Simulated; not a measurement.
Entries from a set of simulations; values are calculated unless marked as measured.

```cif
data_c
_symmetry_space_group_name_H-M 'P 1'
_symmetry_Int_Tables_number 1
_cell_length_a 2.4657
_cell_length_b 2.4657
_cell_length_c 30.0000
_cell_angle_alpha 90.000
_cell_angle_beta 90.000
_cell_angle_gamma 120.000
_cell_volume 157.96
loop_
_atom_site_label
_atom_site_type_symbol
_atom_site_fract_x
_atom_site_fract_y
_atom_site_fract_z
_atom_site_occupancy
C1 C 0.66667 0.33333 0.50000 1
C2 C 0.33333 0.66667 0.50000 1
_calc_subject 'The graphene monolayer under a gate'
_calc_method 'plane-wave DFT, PBE-D3(BJ), built-in PAW (and 1 further level or step)'
_calc_program 'unnamed code'
_calc_settings_of_one_run 'cutoff 420 eV, 114×114×1 k-mesh, Fermi-Dirac occupations, smearing width 0.02585 eV, 1 layers, stack graphene monolayer, gates one, above, added electrons 0, PAW set soft 2, distance from the layer to a gate 5 Å'
_calc_cost '12 runs, 6.8 min in all on 4 threads of Intel Xeon Platinum 8488C (Sapphire Rapids), shared host (the runs of this entry)'
_calc_notes 'The program’s warnings: xc potential rough in thin density.'
_calc_gap_with_uncharged_gates 'none'
_calc_gate_voltage_at_10x1e13_holes_per_cm2 '-8.10 V'
_calc_fermi_level_shift_at_10x1e13_holes_per_cm2 '-0.96 eV'
_calc_gate_voltage_at_10x1e13_electrons_per_cm2 '+7.89 V'
_calc_fermi_level_shift_at_10x1e13_electrons_per_cm2 '+0.92 eV'
_calc_total_capacitance_near_8x1e13_holes_per_cm2 '2.08 µF/cm²'
_calc_mean_quantum_capacitance_near_8x1e13_holes_per_cm2 '30 µF/cm²'
```

[Logs are printed without paths, hosts, clocks, repeated set-up lines and the standing remarks that a program may print on its own settings, such as how far it seeks lower states.]

[Hosts, paths, dates, database ids (printed as entryN), source tags and the programs' standing remarks are cut or masked in the printed files.]

[Maps of the electrostatic potential energy from the program leave out the sawtooth potential of an applied field or a dipole correction, so their vacuum need not be flat; planar profiles and work functions include it.]
